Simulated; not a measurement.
**Ge5H (hydrogen-terminated (111) film, 10 layers): band gap by G0W0 on HSE06**

Wanted: the gap of Ge5H (hydrogen-terminated (111) film, 10 layers) with a many-body correction, and the time that it takes.

Method: HSE06, then G0W0 on it, plane waves, PAW, in the unnamed code.

## Step 1: Starting point

The cell holds 12 atoms: 10 Ge and 2 H. Its edges and angles: a = 4.001 Å, b = 4.001 Å, c = 57.000 Å, α = 90.0°, β = 90.0°, γ = 120.0°. It derives from Ge. Vacuum lies along c.

The structure was relaxed with PBEsol (ions only). The runs that relaxed it are not among those shown. The Coulomb interaction is cut off across the vacuum.

The logs state that the PAW files were generated under PBE.

## Step 2: The starting point: HSE06

HSE06 mixes in a quarter of exact exchange at short range.

This step: DFT, HSE06, plane waves, PAW; PAW set soft_1.

Contents of input.yaml:

```yaml
crystal:
  lattice:
    - [4.000810168, 0.0, 0.0]
    - [-2.000405084, 3.4648032412, 0.0]
    - [0.0, 0.0, 57.0]
  atoms:
    - { symbol: Ge, position: [0.3333333333, 0.6666666667, 0.3788484004] }
    - { symbol: Ge, position: [0.0, 0.0, 0.3925667021] }
    - { symbol: Ge, position: [0.0, 0.0, 0.4354536141] }
    - { symbol: Ge, position: [0.6666666667, 0.3333333333, 0.4498048235] }
    - { symbol: Ge, position: [0.6666666667, 0.3333333333, 0.4928244269] }
    - { symbol: Ge, position: [0.3333333333, 0.6666666667, 0.5071755731] }
    - { symbol: Ge, position: [0.3333333333, 0.6666666667, 0.5501951765] }
    - { symbol: Ge, position: [0.0, 0.0, 0.5645463859] }
    - { symbol: Ge, position: [0.0, 0.0, 0.6074332979] }
    - { symbol: Ge, position: [0.6666666667, 0.3333333333, 0.6211515996] }
    - { symbol: H, position: [0.3333333333, 0.6666666667, 0.3516051831] }
    - { symbol: H, position: [0.6666666667, 0.3333333333, 0.6483948169] }
  periodic: [true, true, false]
kpoints:
  mp_grid: { grid: [6, 6, 1] }
  band_path:
    path: [[0.0, 0.0, 0.0], [0.5, 0.0, 0.0], [0.3333333333, 0.3333333333, 0.0]]
    npoints: 1
hamiltonian:
  xc: hse06
  pseudopotentials: { kind: paw, paw: { folder: soft_1 } }
scf:
  occupations: { method: fixed }
  n_extra_bands: 8
output:
  eigenvalues: true
```

Started as:

```sh
$ dft run input.yaml --threads 3 --pin off --max-ram 92160MiB --backend cuda --events-out ev --progress --plain --runs-dir out --devices 1 --max-vram 13GiB
```

Numbers of over 12 decimals in the logs are rounded to 6 here.

What it wrote:

```text
scf.n_extra_bands = 8 over 71 filled bands (N_el = 142.0): the run solves 79 bands
GPUs: using 1 of 1 available (devices: 1).
Engine: dft, x86_64-unknown-linux-gnu
Pseudopotentials: kind: paw
Pseudopotential: Ge, paw, valence charge 14, recommended cutoff 420 eV (normal), soft_1/Ge.paw
Pseudopotential: H, paw, valence charge 1, recommended cutoff 420 eV (normal), soft_1/H.paw
Functional definition: HSE06
  parameter a = 0.25
  parameter omega = 0.11/bohr
  exchange = pbe_x - a*pbe_x_sr(omega) + a*exact_x_sr(omega)
  correlation = pbe_c
davidson cushion auto → on  (no smearing: the cushion is to keep the highest requested band from converging to the state above it; pin scf.eigensolver.cushion to override)
device memory: the entry about to start is reckoned to put 5.7 GiB on a device that reports 55.2 GiB free (of which the cap on the GPU budget leaves the run 13.0 GiB)
GPU FFT provider: cuFFT
GPU libraries: cuBLAS 13.8.2, cuFFT 12.4.0, cuSOLVER 12.3.4
Crystal: 12 atoms, lattice volume = 790.135 Å³
Basis set: ecut = 420 eV, 15563 PW (Γ)
Bands: 79, of which v1, the nominal top of the filled ones, is band 71 counted from 1 (70 counted from 0)
Symmetry: 12 space group operations
Space group: P-3m1 (ITA 164), of the structure as read, at distance tolerance 9.2e-5 Å
k-points: 7 of 36
Non-local potential: Ge, projectors of the file, l = 0: 2, l = 1: 2, l = 2: 3, l = 3: 1
Non-local potential: H, projectors of the file, l = 0: 2, l = 1: 1
PAW form: soft (Blöchl's): semilocal exchange-correlation on the pseudo side does not see the compensation charge
PAW frozen core: Ge, regenerated for the run's functional, and the local potential with it (the file was generated under x = pbe(κ = 0.804, μ = 0.219515), c = pbe(β = 0.066725))
PAW one-centre angular grid: Ge, 590 points (default); XC on 64 Gauss nodes
PAW one-centre angular grid: H, 110 points (default); XC on 64 Gauss nodes
Initial density: superposition of atomic densities (neutral atoms: chi_scale 0, normalization atom)
Initial wavefunctions: pseudopotential atomic-orbital guess
GPU buffer pool allocated for 279936 grid points (all kernels)
GPU transforms: local potential and band sums: pruned to the plane-wave sphere, on 27×27×384
Functional: x = pbe(κ = 0.804, μ = 0.219515), c = pbe(β = 0.066725), warm-up for x = pbe(κ = 0.804, μ = 0.219515) + 0.25 (exact − pbe) at short range (hse, ω = 0.207870 Å⁻¹), c = pbe(β = 0.066725); HSE06 as pw.x's `hse` composes it (authors' and Libxc's form: `xc: wpbeh`)
iter 1 solved again at ethr=2.37e-3 eV; its pass at ethr=1.00e-1 eV (dr2=3.37e0 eV) is discarded
SCF iter   1: F=—  HF=-42981.574577 eV  |F-HF|=—  |Δ(HF+E_count)|=         —  Δρ=2.38e-2  dr2=3.65e0  ethr=2.37e-3  ⟨swp⟩=5.6  Hψ=3028  notcnv=0
preconditioner: auto → none  [insulator: Δε(μ)=0.399 eV  Ē_g=21.234 eV  n_scr=138 (ndim 8)  ℏωp=15.7 eV  f_vac=0.675]
SCF iter   2: F=—  HF=-42981.011734 eV  |F-HF|=—  |Δ(HF+E_count)|=   5.63e-1  Δρ=1.06e-2  dr2=8.74e-1  ethr=2.37e-3  ⟨swp⟩=3.3  Hψ=1255  notcnv=0  defer=1
SCF iter   3: F=—  HF=-42982.715943 eV  |F-HF|=—  |Δ(HF+E_count)|=    1.70e0  Δρ=1.00e-2  dr2=3.06e1  ethr=6.15e-4  ⟨swp⟩=8.6  Hψ=1683  notcnv=0  defer=27  recentre
SCF iter   4: F=—  HF=-42980.968257 eV  |F-HF|=—  |Δ(HF+E_count)|=    1.75e0  Δρ=2.43e-3  dr2=2.81e-1  ethr=6.15e-4  ⟨swp⟩=6.1  Hψ=1462  notcnv=0  defer=5
SCF iter   5: F=—  HF=-42980.941302 eV  |F-HF|=—  |Δ(HF+E_count)|=   2.70e-2  Δρ=1.73e-3  dr2=4.13e-2  ethr=1.98e-4  ⟨swp⟩=4.1  Hψ=1277  notcnv=0  defer=1
iter 6 solved again at ethr=1.80e-6 eV; its pass at ethr=2.91e-5 eV (dr2=2.55e-3 eV) is discarded
SCF iter   6: F=—  HF=-42980.939878 eV  |F-HF|=—  |Δ(HF+E_count)|=   1.42e-3  Δρ=5.32e-4  dr2=2.56e-3  ethr=1.80e-6  ⟨swp⟩=4.1  Hψ=2721  notcnv=0
SCF iter   7: F=—  HF=-42980.939826 eV  |F-HF|=—  |Δ(HF+E_count)|=   5.14e-5  Δρ=1.67e-4  dr2=1.23e-3  ethr=1.80e-6  ⟨swp⟩=3.0  Hψ=1254  notcnv=0
SCF iter   8: F=—  HF=-42980.939728 eV  |F-HF|=—  |Δ(HF+E_count)|=   9.82e-5  Δρ=3.90e-5  dr2=1.29e-4  ethr=8.65e-7  ⟨swp⟩=3.1  Hψ=1229  notcnv=0
[...]
SCF 1 stopped early in 9 iterations: F = -42980.939714 eV  dr2 = 3.05e-6
  greatest PAW one-centre occupation: 0.998 electrons in one spin orbital (limit 2), on the Ge atom at site 9 (counted from 0), in its partial waves of l = 2
GPU FFT provider: cuFFT
GPU libraries: cuBLAS 13.8.2, cuFFT 12.4.0, cuSOLVER 12.3.4
Initial density: handed on by an earlier stage of this run
Initial wavefunctions: those handed on with the density
GPU buffer pool allocated for 279936 grid points (all kernels)
GPU transforms: local potential and band sums: pruned to the plane-wave sphere, on 27×27×384
Functional: x = pbe(κ = 0.804, μ = 0.219515) + 0.25 (exact − pbe) at short range (hse, ω = 0.207870 Å⁻¹), c = pbe(β = 0.066725); HSE06 as pw.x's `hse` composes it (authors' and Libxc's form: `xc: wpbeh`)
Exchange kernel: α = 0.2500, screened, ω = 0.2079 Å⁻¹, Wigner–Seitz truncation, v(0) = 1046.7801 eV·Å³, q-mesh 6×6×1, nearest image of the exchange supercell L = 24.00 Å, pair-density grid 18×18×225, without the augmentation charges, whose exchange is taken in its separable form by FFT convolution over the k-point mesh (sized by the pseudopotential files, 24×24×384 at the most), smooth part of the exact exchange by density-matrix convolution in up to 10.16 GiB of GPU memory as planned if the GPU has room (build and FFT work areas not counted)
Frozen-core exchange: fock
[...]
preconditioner: auto → none  [insulator: Δε(μ)=0.927 eV  Ē_g=9.095 eV  n_scr=138 (ndim 8)  ℏωp=8.6 eV  f_vac=0.686]
SCF iter   2: F=—  HF=-42989.905151 eV  |F-HF|=—  |Δ(HF+E_count)|=   8.62e-2  Δρ=8.34e-4  dr2=1.45e-2  ethr=2.15e-8  ⟨swp⟩=7.7  Hψ=2994  notcnv=0
SCF iter   3: F=—  HF=-42989.904798 eV  |F-HF|=—  |Δ(HF+E_count)|=   3.54e-4  Δρ=2.87e-4  dr2=7.86e-3  ethr=2.15e-8  ⟨swp⟩=6.1  Hψ=2417  notcnv=0
SCF iter   4: F=—  HF=-42989.954092 eV  |F-HF|=—  |Δ(HF+E_count)|=   4.93e-2  Δρ=5.36e-4  dr2=1.53e-3  ethr=2.15e-8  ⟨swp⟩=7.9  Hψ=2972  notcnv=0  defer=1
SCF iter   5: F=—  HF=-42989.953488 eV  |F-HF|=—  |Δ(HF+E_count)|=   6.04e-4  Δρ=3.60e-5  dr2=2.18e-4  ethr=2.15e-8  ⟨swp⟩=5.0  Hψ=2315  notcnv=0
SCF iter   6: F=-42989.954461 eV  HF=-42989.954500 eV  |F-HF|=3.94e-5  |Δ(HF+E_count)|=   1.01e-3  Δρ=7.26e-5  dr2=5.06e-5  ethr=2.15e-8  ⟨swp⟩=5.7  Hψ=2062  notcnv=0
SCF 2 stopped early in 6 iterations: F = -42989.954461 eV  dr2 = 5.06e-5
  greatest PAW one-centre occupation: 0.998 electrons in one spin orbital (limit 2), on the Ge atom at site 0 (counted from 0), in its partial waves of l = 2
hybrid outer 1: dexx = +5.851e-2 eV, tail = 4.67e-4 eV
GPU FFT provider: cuFFT
GPU libraries: cuBLAS 13.8.2, cuFFT 12.4.0, cuSOLVER 12.3.4
GPU buffer pool allocated for 279936 grid points (all kernels)
GPU transforms: local potential and band sums: pruned to the plane-wave sphere, on 27×27×384
Exchange kernel: α = 0.2500, screened, ω = 0.2079 Å⁻¹, Wigner–Seitz truncation, v(0) = 1046.7801 eV·Å³, q-mesh 6×6×1, nearest image of the exchange supercell L = 24.00 Å, pair-density grid 18×18×225, without the augmentation charges, whose exchange is taken in its separable form by FFT convolution over the k-point mesh (sized by the pseudopotential files, 24×24×384 at the most), smooth part of the exact exchange by density-matrix convolution in up to 10.16 GiB of GPU memory as planned if the GPU has room (build and FFT work areas not counted)
Frozen-core exchange: fock
SCF iter   1: F=—  HF=-42989.956146 eV  |F-HF|=—  |Δ(HF+E_count)|=         —  Δρ=5.60e-5  dr2=6.16e-5  ethr=1.64e-6  ⟨swp⟩=3.1  Hψ=1263  notcnv=0
preconditioner: auto → none  [insulator: Δε(μ)=1.000 eV  Ē_g=24.380 eV  n_scr=138 (ndim 8)  ℏωp=15.7 eV  f_vac=0.687]
SCF iter   2: F=—  HF=-42989.956144 eV  |F-HF|=—  |Δ(HF+E_count)|=   1.72e-6  Δρ=1.15e-5  dr2=9.73e-6  ethr=3.83e-8  ⟨swp⟩=4.1  Hψ=1546  notcnv=0
iter 3 solved again at ethr=6.03e-10 eV; its pass at ethr=6.29e-9 eV (dr2=8.56e-7 eV) is discarded
SCF iter   3: F=—  HF=-42989.956148 eV  |F-HF|=—  |Δ(HF+E_count)|=   3.97e-6  Δρ=4.87e-6  dr2=1.16e-6  ethr=6.03e-10  ⟨swp⟩=3.9  Hψ=2761  notcnv=0
SCF iter   4: F=-42989.956148 eV  HF=-42989.956148 eV  |F-HF|=2.03e-9  |Δ(HF+E_count)|=   1.87e-7  Δρ=1.66e-6  dr2=7.33e-8  ethr=6.03e-10  ⟨swp⟩=4.0  Hψ=1342  notcnv=0
SCF 3 converged in 4 iterations: F = -42989.956148 eV  dr2 = 7.33e-8
hybrid outer 2: dexx = +6.411e-6 eV, tail = 3.22e-7 eV, Δε = 1.31e-2 eV (about 5.39e-4 eV left of the loop's levels)
device memory: the entry about to start is reckoned to put 2.1 GiB on a device that reports 59.9 GiB free (of which the cap on the GPU budget leaves the run 13.0 GiB)
NSCF: frozen V_eff on 3 k-points
hybrid SCF converged: 2 outer / 10 inner (+9 warm-up), last move |dexx| = 6.41e-6 eV, tail = 3.22e-7 eV
Stability not checked: this state was not tested for a lower state beside it, because the functional holds exact exchange (a hybrid, or Hartree-Fock), whose exchange loop this test does not read (fock_operator; see scf.lower_state_search)
Free energy (F): -42989.956149 eV
Frozen-core exchange: fock
Harris-Foulkes:  -42989.956149 eV  (|F-HF|=2.03e-9)
Internal energy: -42989.956149 eV  (E = F + TS)
E sigma→0 (E₀):  -42989.956149 eV
Fermi energy:    -4.625879 eV
--- Per-component energies (eV) ---
  E_band       = -3680.571731
  E_kinetic    = 945.691799
  E_local      = -1181335.811223  (includes V_loc(G=0)·N_el)
  E_nonlocal   = 2174.251359
  E_hartree    = 589264.499029
  E_xc         = -590.762325
  E_vxc        = -539.893668  (∫ρ·V_xc dr)
  E_exx        = -548.861786  (= α·E_x^exact, valence–valence)
  E_paw        = -19733.957519  (= ΣΔE_a)
  E_vpaw       = -2356.054408  (= ΣTr[D̂ρ^β])
  E_aug_tail   = -0.001639  (compensation charges beyond the density's cutoff)
  E_ewald      = 566838.649831
  E_core_change = -3.653675  (= ΣΔE_core)
  E_smearing   = -0.000000  (= −TS)
  E_closure    = 0.000000  (closes the sum)
  Σ components = -42989.956149   (vs F -42989.956149, Δ=-1.46e-11)
--- Band table (eV; the first three rows and the last of 7) ---
  k-point 0: bands = [... 67 lower, -4.9751, -4.9751, -4.6259, -4.6259, -3.6250, -3.4562, -3.2396, -3.1117, ... 4 higher]
  k-point 1: bands = [... 67 lower, -5.9447, -5.5241, -5.4798, -5.0966, -2.4309, -2.2275, -2.1979, -2.0705, ... 4 higher]
  k-point 2: bands = [... 67 lower, -6.7518, -6.2605, -6.2090, -5.8580, -3.0950, -2.9737, -2.7423, -2.3748, ... 4 higher]
  k-point 6: bands = [... 67 lower, -7.4848, -7.2552, -7.2552, -7.1662, -2.0188, -2.0188, -1.9545, -0.8846, ... 4 higher]
  the weakly bound empty levels are not read free of the cell's end (exact_exchange)
```

The job ended after 2 min (1 × NVIDIA H100 80GB HBM3 (shared by 6 runs) with 3 threads of AMD EPYC 7R13 (Zen 3), shared host; peak memory 2.5 GiB).

This step gave:

| Property | Result |
| --- | --- |
| gap | 1.001 eV |
| valence top at | Γ |
| conduction bottom at | Γ |
| least direct gap | 1.001 eV |
| cell height | 57 Å |
| thickness between outer atoms | 16.92 Å |
| ionisation potential (top face) | 4.626 eV |
| electron affinity (top face) | 3.625 eV |
| exact-exchange fraction | 0.25 |

Over mesh and listed points the gap is 1.001 eV, direct, at k = Γ. The program's warnings for this run: metallic iterate.

[end of part 1 of 2]

[Paths, hosts, dates, memory and timing lines, banners, echoed tables and standing remarks are left out of the program output.]

[Logs are printed without paths, hosts, clocks, repeated set-up lines and the standing remarks that a program may print on its own settings, such as how far it seeks lower states.]

[Runs of the session that timed out or met a known fault of the program may be left out.]

[Cells called generated may have been cut or substituted from an entry of the Crystallography Open Database or the Materials Project.]

[Hosts, paths, dates, database ids (printed as entryN), source tags and the programs' standing remarks are cut or masked in the printed files.]
